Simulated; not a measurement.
# CsPbCl3 (model cell, started as cubic perovskite with Pb in the octahedra): following an unstable mode, part 3 of 3

Aim: this structure of CsPbCl3 (model cell, started as cubic perovskite with Pb in the octahedra) is to be tested for unstable modes, and one is followed downhill.

DFT PBEsol, scalar-relativistic, plane waves, PAW.

So far. Step 4 (The mode frozen in, largest atomic shift 0.22 Å): The run ends at a pressure of 0.05 GPa, with forces up to 0.023 eV/Å. Step 5 (Energy along the mode, all amplitudes (two of the runs …): The lowest of the steps tried is at 0.22 Å, 0.948 meV/atom below the parent; the bottom of the well need not coincide with a step. The relaxed cell has a, b, c = 5.633, 7.917, 8.027 Å (conventional setting).

## (7) Modes of the new phase

A relaxed structure may still be a saddle point, so its zone-centre modes are computed. The response to a homogeneous field gives the Born charges and the dielectric tensor, and its change with displacement the Raman tensors.

Contents of input.yaml:

```yaml
crystal:
  lattice:
    - [5.6329387779, 0.0, 0.0]
    - [0.0, 5.6373580178, 0.0388888131]
    - [0.0, 0.0388888131, 5.6373580178]
  atoms:
    - { symbol: Cs, position: [0.0, 0.0321277657, 0.0321277657] }
    - { symbol: Pb, position: [0.5, 0.4927230595, 0.4927230595] }
    - { symbol: Cl, position: [0.5, 0.4630724888, -0.0078220754] }
    - { symbol: Cl, position: [0.5, -0.0078220754, 0.4630724888] }
    - { symbol: Cl, position: [0.0, 0.4787907757, 0.4787907757] }
kpoints:
  mp_grid: { grid: [4, 4, 4] }
hamiltonian:
  xc: pbesol
scf:
  occupations: { method: fixed }
output:
  eigenvalues: true
phonons:
  method: dfpt
  dielectric: true
  rigid_motions: translations
  raman: true
```

On the command line:

```
$ dft run input.yaml --threads 8 --pin off --max-ram 14336MiB --backend cpu --events-out ev --progress --plain --runs-dir out
```

Numbers of over 12 decimals in the logs are rounded to 6 here.

Log:

```text
[...]
Crystal: 5 atoms, lattice volume = 179.005 Å³
Basis set: ecut = 420 eV, 3471 PW (Γ), exchange–correlation on 80×80×80 points (8 copies of the dense FFT grid, shifted against one another)
Bands: 27, of which v1, the nominal top of the filled ones, is band 22 counted from 1 (21 counted from 0)
Symmetry: 4 space group operations
k-points: 36 of 64 (irreducible under 1 space group operation, time reversal used)
[...]
SCF iter   1: F=—  HF=-20530.616800 eV  |F-HF|=—  |Δ(HF+E_count)|=         —  Δρ=2.97e-3  dr2=2.48e-2  ethr=1.77e-3  ⟨swp⟩=5.0  Hψ=4040  notcnv=0  defer=98
[...]
SCF iter   9: F=-20530.608644 eV  HF=-20530.608644 eV  |F-HF|=1.09e-11  |Δ(HF+E_count)|=  9.82e-11  Δρ=5.74e-8  dr2=8.73e-12  ethr=1.00e-12  ⟨swp⟩=14.3  Hψ=7329  notcnv=0
SCF 1 converged in 9 iterations: F = -20530.608644 eV  dr2 = 8.73e-12
[...]
NSCF: frozen V_eff on 2 k-points
[...]
Bands: 23, of which v1, the nominal top of the filled ones, is band 22 counted from 1 (21 counted from 0)
k-points: 150
[...]
Eigensolver: Dense (150 Hₖ)
SCF iter   1: F=—  HF=-20530.617775 eV  |F-HF|=—  |Δ(HF+E_count)|=         —  Δρ=3.51e-4  dr2=2.09e-4  ethr=1.00e-1
[...]
SCF iter   7: F=-20530.617723 eV  HF=-20530.617723 eV  |F-HF|=4.00e-11  |Δ(HF+E_count)|=   1.11e-9  Δρ=1.03e-7  dr2=2.48e-11  ethr=2.08e-12
SCF 1 converged in 7 iterations: F = -20530.617723 eV  dr2 = 2.48e-11
[...]
WARN: field response: the Raman tensors and χ⁽²⁾ stand inside a basis, whose 10×10×10 points do not settle the susceptibility there: take them as unconverged, whatever they are read to err by, and compare with a denser kpoints.mp_grid
[...]
SCF converged after 9 iterations
Free energy (F): -20530.608644 eV
[...]
Internal energy: -20530.608644 eV  (E = F + TS)
E sigma→0 (E₀):  -20530.608644 eV
Fermi energy:    3.619399 eV
[...]
--- Band table (eV; the first three rows and the last of 36) ---
  k-point 0: bands = [... 18 lower, 1.2464, 1.3401, 1.3552, 1.3912, 7.1025, 8.1968, 8.2511, 8.9211, ... 1 higher]
  k-point 1: bands = [... 18 lower, 1.2212, 1.3018, 1.3079, 1.4738, 7.5670, 8.2372, 8.5808, 8.6794, ... 1 higher]
  k-point 2: bands = [... 18 lower, 1.2144, 1.2478, 1.2797, 2.1182, 6.6781, 8.4788, 8.9352, 8.9968, ... 1 higher]
  k-point 35: bands = [... 18 lower, 1.6262, 1.6550, 1.6787, 3.6194, 5.6273, 5.6356, 5.7399, 8.8249, ... 1 higher]
[...]
k mesh reduced under 1 symmetry operation, with k and −k counted as one. Each operation leaves every solved perturbation unchanged. A smaller set is not considered because the run solves the response to a homogeneous field
  ASR residual: 8.890e-5 → 0.000e0 eV/Å²; symmetrization residual: 1.265e-5 eV/Å²
  ASR residual per site (eV/Å²): 2.48e-5 8.89e-5 5.10e-5 5.10e-5 2.34e-5
[...]
ε∞ (high-frequency dielectric tensor):
        3.984759     0.000000    -0.000000
        0.000000     3.952695    -0.007253
       -0.000000    -0.007253     3.952695
[...]
Born effective charges Z* (e; rows j = field, columns β = displacement):
    site 0:
         1.33773    0.00000    0.00000
        -0.00000    1.28839   -0.00474
        -0.00000   -0.00474    1.28839
    site 1:
         3.93227    0.00000   -0.00000
         0.00000    3.92074    0.03073
         0.00000    0.03073    3.92074
    site 2:
        -0.74552   -0.00000   -0.00000
        -0.00000   -0.72363    0.02604
        -0.00000   -0.03656   -3.75618
    site 3:
        -0.74552   -0.00000    0.00000
        -0.00000   -3.75618   -0.03656
        -0.00000    0.02604   -0.72363
    site 4:
        -3.77897   -0.00000    0.00000
        -0.00000   -0.72932   -0.01547
         0.00000   -0.01547   -0.72932
  Z* charge neutrality: 3.886e-3 e pre-enforcement
  solved inside a basis spanned on kpoints, on 10×10×10 k-points transformed towards the longest dipole, which do not settle them: ε∞ is read to err by 3.1e-2, Z* by 1.1e-1 e (field_mesh: kpoints solves on kpoints); Z* is corrected for what the basis lacks
  Raman tensors (in the event stream and the table raman_tensors.tsv): an entry may err by 4.1e-1 Å², one of the second-order susceptibility by 4.0e-1 pm/V (basis, points and sum rule); their sum over the sites missed zero by 7.179e-5 Å² ahead of its enforcement
  optical modes at Γ without the LO–TO term, one row a degenerate level:
      ω (cm⁻¹)  modes    IR ((D/Å)²/amu)  static Raman (Å⁴/amu)  depolarisation
        -18.13      1             0.5728                 0.2809           0.750
         24.74      1             0.6579                 0.0072           0.750
         27.25      1             0.1156                 5.5442           0.750
         30.27      1             0.3939                 3.3402           0.466
         33.29      1             0.0000                 1.3400           0.750
         49.16      1             0.2507                 5.9802           0.750
         50.20      1             0.0076                12.0526           0.641
         51.39      1             0.5522                 0.6336           0.750
         59.82      1             1.4293                21.9214           0.040
        120.30      1            10.9848                 0.0007           0.750
        126.02      1            10.8395                 0.0372           0.750
        128.87      1             9.9861                10.1334           0.018
  optical modes at Γ + LO–TO along q̂ = [1.0000, 0.0000, 0.0000]:
      ω (cm⁻¹)  modes    IR ((D/Å)²/amu)  static Raman (Å⁴/amu)  depolarisation
        -18.13      1             0.5728                 0.2809           0.750
         27.25      1             0.1156                 5.5442           0.750
         30.27      1             0.3939                 3.3402           0.466
         32.79      1             0.0335                 0.0112           0.750
         33.29      1             0.0000                 1.3400           0.750
         49.16      1             0.2507                 5.9802           0.750
         50.20      1             0.0076                12.0526           0.641
         56.82      1             0.0634                 0.6396           0.750
         59.82      1             1.4293                21.9214           0.040
        120.30      1            10.9848                 0.0007           0.750
        128.87      1             9.9861                10.1334           0.018
        225.52      1            11.9526                 1.3184           0.750
  optical modes at Γ + LO–TO along q̂ = [0.0000, 1.0000, 0.0000]:
      ω (cm⁻¹)  modes    IR ((D/Å)²/amu)  static Raman (Å⁴/amu)  depolarisation
        -11.74      1             0.3599                 0.8935           0.578
         24.74      1             0.6579                 0.0072           0.750
         27.68      1             0.1519                 5.1354           0.719
         33.13      1             0.0716                 2.2883           0.648
         33.29      1             0.0000                 1.3400           0.750
         49.92      1             0.2059                 7.7395           0.612
         50.29      1             0.0260                10.6619           0.709
         51.39      1             0.5522                 0.6336           0.750
         65.19      1             0.7710                25.1242           0.038
        124.76      1            10.3927                 5.5229           0.014
        126.02      1            10.8395                 0.0372           0.750
        223.93      1            11.7617                 5.7599           0.396
  optical modes at Γ + LO–TO along q̂ = [0.0000, 0.0000, 1.0000]:
      ω (cm⁻¹)  modes    IR ((D/Å)²/amu)  static Raman (Å⁴/amu)  depolarisation
        -11.74      1             0.3599                 0.8935           0.578
         24.74      1             0.6579                 0.0072           0.750
         27.68      1             0.1519                 5.1354           0.719
         33.13      1             0.0716                 2.2883           0.648
         33.29      1             0.0000                 1.3400           0.750
         49.92      1             0.2059                 7.7395           0.612
         50.29      1             0.0260                10.6619           0.709
         51.39      1             0.5522                 0.6336           0.750
         65.19      1             0.7710                25.1242           0.038
        124.76      1            10.3927                 5.5229           0.014
        126.02      1            10.8395                 0.0372           0.750
        223.93      1            11.7617                 5.7599           0.396
```

The job ended after 10 min (8 threads of AMD EPYC 7R43, shared host; peak memory 4 GiB).

This step gave:

```yaml
sum_rule_residual_before_enforcement: 8.89e-5 eV/Å²
miss_of_the_charge_sum_rule: 0.003886 e
estimated_error_of_the_dielectric_tensor: 0.03146
estimated_error_of_the_born_charges: 0.1134 e
point_group: mm2
highest_optical_mode_at_the_zone_centre_no_lo_to_term: 128.9 cm⁻¹
lowest_optical_zone_centre_mode: -18.13 cm⁻¹
mean_high_frequency_dielectric_constant: 3.963
largest_born_charge_third_of_the_trace: 3.925 e
top_of_the_zone_centre_spectrum_with_the_field: 225.5 cm⁻¹
```

Without the LO-TO term. Patterns of degenerate modes are one choice out of their space. The modes at Γ (shares of kinetic energy by element, %) (negative means imaginary):

| mode | frequency (cm⁻¹) | symmetry | Cs % | Pb % | Cl % |
| --- | --- | --- | --- | --- | --- |
| 1 | -18.1 | B2 | 37 | 2 | 60 |
| 2 | 0.0 | acoustic | 30 | 46 | 24 |
| 3 | 0.0 | acoustic | 30 | 46 | 24 |
| 4 | 0.0 | acoustic | 30 | 46 | 24 |
| 5 | 24.7 | B1 | 65 | 10 | 25 |
| 6 | 27.2 | B2 | 23 | 5 | 72 |
| 7 | 30.3 | A1 | 58 | 15 | 27 |
| 8 | 33.3 | A2 | 0 | 0 | 100 |
| 9 | 49.2 | B2 | 10 | 33 | 57 |
| 10 | 50.2 | A1 | 12 | 7 | 81 |
| 11 | 51.4 | B1 | 5 | 31 | 64 |
| 12 | 59.8 | A1 | 0 | 22 | 78 |
| 13 | 120.3 | B2 | 0 | 13 | 87 |
| 14 | 126.0 | B1 | 0 | 12 | 88 |
| 15 | 128.9 | A1 | 0 | 10 | 90 |

Displacements in mode 1 (-18.1 cm⁻¹), the largest set to 1:
```
Cs1  0.00  0.41 -0.41
Pb2  0.00 -0.08  0.08
Cl3  0.00  0.05  0.09
Cl4  0.00 -0.09 -0.05
Cl5  0.00 -1.00  1.00
```

Displacements in mode 13 (120.3 cm⁻¹), the largest set to 1:
```
Cs1  0.00  0.01 -0.01
Pb2  0.00  0.16 -0.16
Cl3  0.00 -0.01  1.00
Cl4  0.00 -1.00  0.01
Cl5  0.00  0.03 -0.03
```

High-frequency dielectric tensor, which the program warns is not settled by the k meshes in reach. Tensor:

|  | x | y | z |
| --- | --- | --- | --- |
| x | 3.985 | 0 | 0 |
| y | 0 | 3.953 | -0.007 |
| z | 0 | -0.007 | 3.953 |

Optical modes at the zone centre, without and with the macroscopic field of the longitudinal modes; each column is sorted by frequency, so a row need not hold one and the same mode. Modes with and without the field, by row:

| rank among optical modes | no field (cm⁻¹) | q along (1, 0, 0) (cm⁻¹) | q along (0, 1, 0) (cm⁻¹) |
| --- | --- | --- | --- |
| 1 | -18.1 | -18.1 | -11.7 |
| 2 | 24.7 | 27.2 | 24.7 |
| 3 | 27.2 | 30.3 | 27.7 |
| 4 | 30.3 | 32.8 | 33.1 |
| 5 | 33.3 | 33.3 | 33.3 |
| 6 | 49.2 | 49.2 | 49.9 |
| 7 | 50.2 | 50.2 | 50.3 |
| 8 | 51.4 | 56.8 | 51.4 |
| 9 | 59.8 | 59.8 | 65.2 |
| 10 | 120.3 | 120.3 | 124.8 |
| 11 | 126 | 128.9 | 126 |
| 12 | 128.9 | 225.5 | 223.9 |

Born charge (rows field, columns displacement) (e), principal values of the symmetric part by kind of site:

| atom | atoms with these values | low | middle | high | mean |
| --- | --- | --- | --- | --- | --- |
| Cs1 | 1 | 1.28 | 1.29 | 1.34 | 1.30 |
| Pb2 | 1 | 3.89 | 3.93 | 3.95 | 3.92 |
| Cl3 | 2 | -3.76 | -0.75 | -0.72 | -1.74 |
| Cl5 | 1 | -3.78 | -0.74 | -0.71 | -1.75 |

In full for Cl5:

```
-3.78  0.00  0.00
 0.00 -0.73 -0.02
 0.00 -0.02 -0.73
```

Transverse modes; imaginary modes are left out. Lines of the infrared spectrum (strongest = 100):

| position (cm⁻¹) | relative intensity |
| --- | --- |
| 25 | 6.0 |
| 27 | 1.1 |
| 30 | 3.6 |
| 33 | 0.0 |
| 49 | 2.3 |
| 50 | 0.1 |
| 51 | 5.0 |
| 60 | 13 |
| 120 | 100 |
| 126 | 99 |
| 129 | 91 |

Activity x (w_L - w)^4 (n + 1)/w, 532 nm, 300 K; imaginary modes are left out; the log calls the Raman tensors unconverged in the k mesh, so the heights are rough; the tensors are static ones, while 532 nm light lies above the computed direct gap, where resonance would change the heights; modes without the macroscopic field alone. Lines of the Raman spectrum (strongest = 100):

| position (cm⁻¹) | relative intensity |
| --- | --- |
| 25 | 0.2 |
| 27 | 100 |
| 30 | 49 |
| 33 | 16 |
| 49 | 35 |
| 50 | 67 |
| 51 | 3.4 |
| 60 | 88 |
| 120 | 0.0 |
| 126 | 0.0 |
| 129 | 10 |

Before it was imposed, the acoustic sum rule was missed by 8.9e-5 eV/Å² and the charge sum rule by 0.0039 e. Small misses are needed for a sound result but don't prove that mesh and cutoff are converged. The lowest optical mode is imaginary, 18.1i cm⁻¹, so the energy falls along it.

The log warns of the k mesh: “the force constants stand on the 4×4×4 k-mesh, whose period is 9.53 times the interband length at k = (-0.5000, -0.5000, -0.5000), direct gap 2.008 eV, under 14: take them and everything formed from them as unconverged”.

## (8) Outcome

- unstable mode of the parent: q = (0, 0, 0), 26i cm⁻¹
- depth at the lowest point sampled: 0.948 meV/atom
- largest atomic shift at that point: 0.22 Å
- space group reached (within 0.01 Å): Amm2
- energy gained over the parent (first relaxation, on the mesh of the frozen mode): 1.45 meV/atom
- volume per atom, phase reached: 35.8 Å³
- gap on the k-mesh, phase reached: 2.01 eV
- lowest optical zone-centre mode, phase reached: -18.1 cm⁻¹
- highest optical mode at the zone centre (no LO-TO term), phase reached: 129 cm⁻¹

What this shows: Along this mode the structure falls into Amm2, 1.45 meV/atom below the parent. At the parent's cell the well is 0.948 meV/atom deep on the steps tried, with its lowest point at a shift of 0.22 Å. Relaxing atoms and cell changes the gain by +0.50 meV/atom against the lowest step (energies at zero smearing). The new phase still has an imaginary mode at the zone centre of its cell, so it is a saddle point on the way to a lower structure. How so shallow a well moves with the k mesh was not tested. Of the 5 patterns followed to their end from this parent, this one ends 0.106 meV/atom above the lowest, P4mm. Another end point lies within 1 meV/atom; how such a difference moves with mesh and cutoff was not tested. Each path keeps the symmetry of its pattern, so a lower phase may lie along a pattern not tried. With the field response the log warns that the k mesh is coarse for the force constants too, so the frequencies may not be converged. The q mesh is too sparse to interpolate, so only the solved wavevectors are given. In at least one run the field response is not settled by the k meshes in reach, so its dielectric tensor, Born charges and longitudinal modes are rough. The program warns that the Raman tensors are not converged in the k mesh, so the intensities are rough. Spin-orbit coupling is left out, which can matter for the heavy elements here. The starting cell was built on a prototype and not taken from a measurement, so the phase need not exist.

[Logs are printed without paths, hosts, clocks, repeated set-up lines and the standing remarks that a program may print on its own settings, such as how far it seeks lower states.]

[Hosts, paths, dates, database ids (printed as entryN), source tags and the programs' standing remarks are cut or masked in the printed files.]
